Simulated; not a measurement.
## Current across vacuum gaps: Ag(111) / 4.75 Å vacuum / Ag(111) and others

Aim: how fast does the conductance fall with the vacuum gap, starting from Ag(111) / 4.75 Å vacuum / Ag(111)?

Method: plane-wave DFT, PBE, PAW files; density and current solved under bias between two reservoirs (Landauer), atoms on ideal sites.

**1. Set-up**

The cell holds 22 atoms: 22 Ag. Cell: a = 2.889 Å, b = 2.889 Å, c = 65.933 Å, α = 90.0°, β = 90.0°, γ = 120.0°. It derives from Ag. Regions: left lead, 11 atoms (11 Ag); right lead, 11 atoms (11 Ag). Vacuum lies along c.

**2. The sweep at 4.75 Å**

The density is solved on a 8×8 mesh with one point along the slab's normal, since vacuum closes the cell; the transmission takes a finer 16×16 mesh, because tunnelling weighs small parts of the zone. The current is taken at 300 K, and the energy step of 0.036 eV resolves that Fermi function; the density is filled with the wider smearing of 0.1 eV, which the coarser mesh needs. The outer part of each lead acts as a reservoir.

Input file input.yaml:

```yaml
crystal:
  lattice:
    - [2.8893797293, 0.0, 0.0]
    - [-1.4446898646, 2.5022762467, 0.0]
    - [0.0, 0.0, 65.9333733993]
  atoms:
    - { symbol: Ag, position: [0.0, 0.0, 0.1061677818] }
    - { symbol: Ag, position: [0.3333333333, 0.6666666667, 0.1419488824] }
    - { symbol: Ag, position: [0.6666666667, 0.3333333333, 0.1777299831] }
    - { symbol: Ag, position: [0.0, 0.0, 0.2135110838] }
    - { symbol: Ag, position: [0.3333333333, 0.6666666667, 0.2492921844] }
    - { symbol: Ag, position: [0.6666666667, 0.3333333333, 0.2850732851] }
    - { symbol: Ag, position: [0.0, 0.0, 0.3208543857] }
    - { symbol: Ag, position: [0.3333333333, 0.6666666667, 0.3566354864] }
    - { symbol: Ag, position: [0.6666666667, 0.3333333333, 0.392416587] }
    - { symbol: Ag, position: [0.0, 0.0, 0.4281976877] }
    - { symbol: Ag, position: [0.3333333333, 0.6666666667, 0.4639787883] }
    - { symbol: Ag, position: [0.0, 0.0, 0.5360212117] }
    - { symbol: Ag, position: [0.3333333333, 0.6666666667, 0.5718023123] }
    - { symbol: Ag, position: [0.6666666667, 0.3333333333, 0.607583413] }
    - { symbol: Ag, position: [0.0, 0.0, 0.6433645136] }
    - { symbol: Ag, position: [0.3333333333, 0.6666666667, 0.6791456143] }
    - { symbol: Ag, position: [0.6666666667, 0.3333333333, 0.7149267149] }
    - { symbol: Ag, position: [0.0, 0.0, 0.7507078156] }
    - { symbol: Ag, position: [0.3333333333, 0.6666666667, 0.7864889162] }
    - { symbol: Ag, position: [0.6666666667, 0.3333333333, 0.8222700169] }
    - { symbol: Ag, position: [0.0, 0.0, 0.8580511176] }
    - { symbol: Ag, position: [0.3333333333, 0.6666666667, 0.8938322182] }
kpoints:
  mp_grid: { grid: [8, 8, 1] }
hamiltonian:
  xc: pbe
scf:
  occupations: { method: fermi_dirac, width: 0.1 }
  max_iter: 80
output:
  current_voltage:
    leads: [[4, 5], [15, 16]]
    bias: [0.6]
    kmesh: [16, 16]
    de: 0.036
    electrode_ends: [10, 11]
  write_potential: true
  write_density: true
  volumetric_format: npy
  elf: true
```

Started as:

```console
$ dft run input.yaml --threads 4 --pin off --max-ram 15360MiB --backend cpu --events-out ev --progress --plain --runs-dir out
```

Numbers of over 12 decimals in the logs are rounded to 6 here.

Log:

```text
Engine: dft, aarch64-unknown-linux-gnu
Pseudopotentials: kind: paw
Pseudopotential: Ag, paw, valence charge 19, recommended cutoff 420 eV (normal), Ag.paw
Functional definition: PBE
  parameter kappa = 0.804
  parameter beta = 0.066725
  exchange = pbe_x(kappa = kappa, mu = beta*pi^2/3)
  correlation = pbe_c(beta = beta)
Crystal: 22 atoms, lattice volume = 476.700 Å³
Basis set: ecut = 420 eV, 9293 PW (Γ)
Bands: 251, of which v1, the nominal top of the filled ones, is band 209 counted from 1 (208 counted from 0)
Symmetry: 12 space group operations
Space group: P-3m1 (ITA 164), of the structure as read, at distance tolerance 7.8e-5 Å
k-points: 10 of 64
Non-local potential: Ag, projectors of the file, l = 0: 3, l = 1: 2, l = 2: 2, l = 3: 1
PAW form: soft (Blöchl's): semilocal exchange-correlation on the pseudo side does not see the compensation charge
PAW one-centre angular grid: Ag, 590 points (default); XC on 64 Gauss nodes
Initial density: superposition of atomic densities (neutral atoms: chi_scale 0, normalization atom), corrected by the library's trained network
Initial wavefunctions: pseudopotential atomic-orbital guess
Functional: x = pbe(κ = 0.804, μ = 0.219515), c = pbe(β = 0.066725)
SCF iter   1: F=—  HF=-166990.493435 eV  |F-HF|=—  |Δ(HF+E_count)|=         —  Δρ=1.96e-3  dr2=1.21e0  ethr=1.77e-3  ⟨swp⟩=5.3  Hψ=8079  notcnv=0  defer=223
preconditioner: auto → LDOS  [metal: Δε(μ)=0.029 eV  Ē_g=10.528 eV  σ=0.100 eV  W_gap=0.07  n_scr=170 (ndim 8)  ℏωp=26.5 eV  f_vac=0.200  D(μ)=7.19/eV (n_scr^D=34)  β→1.0]
SCF iter   2: F=—  HF=-166990.467666 eV  |F-HF|=—  |Δ(HF+E_count)|=   2.58e-2  Δρ=8.85e-4  dr2=4.39e-2  ethr=2.90e-4  ⟨swp⟩=2.1  Hψ=3422  notcnv=0  defer=205
SCF iter   3: F=—  HF=-166990.465287 eV  |F-HF|=—  |Δ(HF+E_count)|=   2.38e-3  Δρ=6.01e-4  dr2=3.84e-3  ethr=1.05e-5  ⟨swp⟩=2.2  Hψ=3516  notcnv=0  defer=205
SCF iter   4: F=—  HF=-166990.464756 eV  |F-HF|=—  |Δ(HF+E_count)|=   5.30e-4  Δρ=1.27e-4  dr2=1.81e-4  ethr=9.20e-7  ⟨swp⟩=2.1  Hψ=3465  notcnv=0  defer=205
SCF iter   5: F=—  HF=-166990.464721 eV  |F-HF|=—  |Δ(HF+E_count)|=   3.55e-5  Δρ=4.90e-5  dr2=1.97e-5  ethr=4.34e-8  ⟨swp⟩=2.3  Hψ=3724  notcnv=0  defer=205
SCF iter   6: F=—  HF=-166990.464944 eV  |F-HF|=—  |Δ(HF+E_count)|=   2.23e-4  Δρ=1.13e-5  dr2=2.12e-6  ethr=4.71e-9  ⟨swp⟩=2.1  Hψ=3710  notcnv=0  defer=205
SCF iter   7: F=—  HF=-166990.464944 eV  |F-HF|=—  |Δ(HF+E_count)|=   4.37e-8  Δρ=4.14e-6  dr2=1.40e-7  ethr=5.07e-10  ⟨swp⟩=2.0  Hψ=3385  notcnv=0  defer=205
SCF iter   8: F=-166990.464944 eV  HF=-166990.464944 eV  |F-HF|=1.05e-8  |Δ(HF+E_count)|=   5.01e-9  Δρ=1.14e-6  dr2=1.56e-8  ethr=2.39e-11  ⟨swp⟩=13.4  Hψ=10596  notcnv=0
SCF 1 converged in 8 iterations: F = -166990.464944 eV  dr2 = 1.56e-8
  greatest PAW one-centre occupation: 1.000 electrons in one spin orbital (limit 2), on the Ag atom at site 16 (counted from 0), in its partial waves of l = 0
bias +0 V, iteration  1: dr2 4.50e-2 eV, mean Fermi level 12.7192 eV
bias +0 V, iteration  2: dr2 2.33e-3 eV, mean Fermi level 12.7142 eV
bias +0 V, iteration  3: dr2 4.23e-4 eV, mean Fermi level 12.7180 eV
bias +0 V, iteration  4: dr2 1.26e-5 eV, mean Fermi level 12.7180 eV
bias +0 V, iteration  5: dr2 1.31e-6 eV, mean Fermi level 12.7185 eV
bias +0 V, iteration  6: dr2 1.29e-7 eV, mean Fermi level 12.7188 eV
bias +0 V, iteration  7: dr2 1.02e-8 eV, mean Fermi level 12.7189 eV
bias +0.6 V, iteration  1: dr2 1.05e2 eV, mean Fermi level 12.7568 eV
bias +0.6 V, iteration  2: dr2 1.23e1 eV, mean Fermi level 12.7193 eV
bias +0.6 V, iteration  3: dr2 1.97e-1 eV, mean Fermi level 12.7192 eV
bias +0.6 V, iteration  4: dr2 1.08e-3 eV, mean Fermi level 12.7176 eV
bias +0.6 V, iteration  5: dr2 7.64e-5 eV, mean Fermi level 12.7168 eV
bias +0.6 V, iteration  6: dr2 3.70e-5 eV, mean Fermi level 12.7170 eV
bias +0.6 V, iteration  7: dr2 2.67e-6 eV, mean Fermi level 12.7168 eV
bias +0.6 V, iteration  8: dr2 2.27e-7 eV, mean Fermi level 12.7168 eV
bias +0.6 V, iteration  9: dr2 3.96e-8 eV, mean Fermi level 12.7168 eV
transmission: 87 of 870 steps passed
transmission: 174 of 870 steps passed
[...]
transmission: 870 of 870 steps passed
WARN: The output density's exchange-correlation potential varies sharply where the density is thin. Do not read a vacuum level from v_tot or v_xc, or from such a field of the output density. On a cell that repeats whose density bears no net charge and no dipole along the vacuum's axis use v_es (v_loc + v_h of the components); under efield.dipole_correction with no amplitude use v_es + v_field, which holds any externa [...]
SCF converged after 8 iterations
Free energy (F): -166990.464944 eV
Harris-Foulkes:  -166990.464944 eV  (|F-HF|=1.05e-8)
Internal energy: -166990.212517 eV  (E = F + TS)
E sigma→0 (E₀):  -166990.338730 eV
Entropy (-TS):   -0.252427 eV (-11.474 meV/atom)
Fermi energy:    12.710476 eV
--- Per-component energies (eV) ---
  E_band       = -7064.416076
  E_kinetic    = 11605.423562
  E_local      = -681458.766208  (includes V_loc(G=0)·N_el)
  E_nonlocal   = 1759.519716
  E_hartree    = 337626.204213
  E_xc         = -4068.416125
  E_vxc        = -5169.479169  (∫ρ·V_xc dr)
  E_paw        = -85844.322451  (= ΣΔE_a)
  E_vpaw       = -9053.567062  (= ΣTr[D̂ρ^β])
  E_aug_tail   = 0.007197  (compensation charges beyond the density's cutoff)
  E_ewald      = 253390.137580
  E_smearing   = -0.252427  (= −TS)
  E_closure    = -0.000000  (closes the sum)
  Σ components = -166990.464944   (vs F -166990.464944, Δ=0.00e0)
--- Band table (eV; the first three rows and the last of 10) ---
  k-point 0: bands = [... 205 lower, 9.7010, 9.7141, 9.7141, 9.7141, 9.7141, 9.7840, 9.7840, 9.7840, ... 38 higher]
  k-point 1: bands = [... 205 lower, 9.6575, 9.7316, 9.7317, 9.8036, 9.8036, 10.0652, 10.1183, 10.6777, ... 38 higher]
  k-point 2: bands = [... 205 lower, 9.8387, 9.8440, 9.8441, 10.4134, 10.4619, 11.1337, 11.1990, 11.9456, ... 38 higher]
  k-point 9: bands = [... 205 lower, 15.0579, 15.1862, 15.1937, 15.3739, 15.3856, 15.6109, 15.6214, 15.8774, ... 38 higher]
--- Current–voltage curve ---
  leads      : [4, 5] from 7.00 to 30.59 and [15, 16] from 35.34 to 58.93 Å, reservoirs outside 22.01 and 43.92
  electrodes : end at 30.59 and 35.34 Å
  density    : 266 bands, filled at a thermal energy of 1.000e-1 eV; current at 300 K
  bias (V)   current (A)   every other point   every other energy   edges, levels   drop (V)   electrons moved   misfit (meV)   iterations
        +0      0.0000e0            0.0000e0             0.0000e0        0.0000e0     +0.000            0.00e0           44.2   7
      +0.6     4.2187e-6           4.6474e-6            4.2186e-6      1.4913e-11     +0.556           8.62e-3           46.3   9
  At 0 V the conductance is 7.4441e-6 S, 1.0296e14 S/m².
```

Run time: 3.2 min. Hardware: 4 threads of Arm Neoverse V2, shared host; peak memory 4 GiB; 12 min of CPU time.

Numbers from this step:

* free energy: -166990.4649 eV
* energy at zero smearing: -166990.3387 eV
* Fermi energy: 12.71 eV
* conductance at 0 V: 1.03e14 S/m²
* conductance at 0 V per cell: 0.09608 G₀
* current at 0.6 V: 4.22e-6 A
* voltage drop at 0.6 V: 0.5562 V
* cell area: 7.230 Å²
* I/V at the lowest positive bias, per cell: 0.09075 G₀

Cell area 7.230 Å². The current through one cell, I by bias:

```csv
bias (V),"current through one cell, I (μA)"
0.000,0
0.600,4.22
```

Curves for up to five of the biases; the window between the two Fermi levels is ±V/2. Transmission per spin, zone mean against energy, zero at the mean Fermi level; read off at these points:

```csv
energy (eV),0 V,0.6 V
-0.576,-,0.0713
-0.504,-,0.0748
-0.468,-,0.0765
-0.396,-,0.0795
-0.360,-,0.0801
-0.288,0.0904,0.0743
-0.252,0.0931,0.0762
-0.180,0.0987,0.0803
-0.144,0.102,0.0825
-0.072,0.107,0.0871
-0.036,0.0909,0.0895
0.000,0.0934,0.0920
0.036,0.0960,0.0945
0.072,0.0986,0.0971
0.144,0.104,0.102
0.180,0.107,0.104
0.252,0.114,0.0941
0.288,0.117,0.0965
0.360,-,0.102
0.396,-,0.104
0.468,-,0.105
0.504,-,0.0938
0.576,-,0.0987
```

Open channels of the leads at 0 V, zone mean against energy, zero at the Fermi level:

```csv
energy (eV),channels left,channels right
-0.288,0.832,0.832
-0.252,0.832,0.832
-0.216,0.832,0.832
-0.180,0.832,0.832
-0.144,0.832,0.832
-0.108,0.832,0.832
-0.072,0.832,0.832
-0.036,0.809,0.809
0.000,0.809,0.809
0.036,0.809,0.809
0.072,0.809,0.809
0.108,0.809,0.809
0.144,0.809,0.809
0.180,0.809,0.809
0.216,0.809,0.809
0.252,0.809,0.809
0.288,0.809,0.809
```

The Hartree potential energy less that at 0 V, planar mean, 0.6 V by z:

```csv
z (Å),"Hartree potential energy less that at 0 V, planar mean, 0.6 V (eV)"
0,-0.00488
2,0.104
4,0.213
6,0.291
8,0.295
10,0.295
12,0.291
14,0.289
16,0.284
18,0.275
20,0.272
22,0.275
24,0.278
26,0.279
28,0.289
30,0.275
32,0.215
34,-0.175
36,-0.262
38,-0.291
40,-0.278
42,-0.276
44,-0.277
46,-0.277
48,-0.281
50,-0.290
52,-0.295
54,-0.296
56,-0.298
58,-0.301
60,-0.297
62,-0.217
64,-0.110
```

Valence density in the ca plane at fractional y = 0.667, with atoms of Ag within 0.2 Å of it. It is the smooth field of the valence electrons, not physical close to the nuclei.

Ten steps, logarithmic in the rise over the least value, from '0' (0 e/Å³) to '9' (18 e/Å³), each cell a mean:
```
21134431111211113443212343211111100000000000
21134431111111113443212344211111100000000000
21123321123432112332111233211244310000000000
11112211246774211221111121112577621000000000
10111111258996211111101111114799741000000000
10011111258996311111101111114799841000000000
11111111247875211111111111113678631000000000
11123321123442112332111232111344310000000000
```
Columns run along c (16.0 Å, from fractional 0.73 to 0.97 of the cell), rows up along a (2.9 Å). Atoms in or near the plane, at fractional coordinates: Ag at (0.79, 0.33), Ag at (0.89, 0.33).

ELF in the ca plane at fractional y = 0.667, with atoms of Ag within 0.2 Å of it. It is the smooth field of the valence electrons, not physical close to the nuclei.

Ten even steps from '0' (0.00) to '9' (0.80), each cell a mean:
```
22224432222222223443222343212222221100000000
22234432222222223443222343212222221100000000
22223322223332222332222232212233321100000000
22222222236764222222222222222566532110000000
22222222257985222222222222223699742110000000
22222222258985222222222222223699742110000000
22222222246764222222222222223577532110000000
22222322223432222232222232212344321110000000
```
Columns run along c (16.0 Å, from fractional 0.73 to 0.97 of the cell), rows up along a (2.9 Å). Atoms in or near the plane, at fractional coordinates: Ag at (0.79, 0.33), Ag at (0.89, 0.33).

Electrostatic potential energy in the ca plane at fractional y = 0.667, with atoms of Ag within 0.2 Å of it. With pseudopotentials it is smooth inside the atoms' cores, unlike the true potential.

Ten even steps from '0' (-25 eV) to '9' (17 eV), each cell a mean:
```
78875468998889987556888545799988999999999999
78875468998889987546888545799988999999999999
89986688986568998668898767898755789999999999
99998889852125899889999888997411379999999999
99999999730003799999999999986100158999999999
99999999730002799999999999985100158999999999
99998899852014899889999888997311379999999999
89987788986457998778998767898755689999999999
```
Columns run along c (16.0 Å, from fractional 0.73 to 0.97 of the cell; values clipped at the 3rd and 97th percentile), rows up along a (2.9 Å). Atoms in or near the plane, at fractional coordinates: Ag at (0.79, 0.33), Ag at (0.89, 0.33).

I/V at 0.6 V is 0.09075 G0 per cell.

By hand: at 0.6 V the transmission averages 0.0905 per spin between −V/2 and V/2, so I ≈ G0 T V = 7.748×10⁻⁵ S × 0.0905 × 0.6 V = 4.2e-6 A, against 4.2e-6 A from the program's sum.

(Continued in part 2 of 2.)

[Logs are printed without paths, hosts, clocks, repeated set-up lines and the standing remarks that a program may print on its own settings, such as how far it seeks lower states.]

[Hosts, paths, dates, database ids (printed as entryN), source tags and the programs' standing remarks are cut or masked in the printed files.]
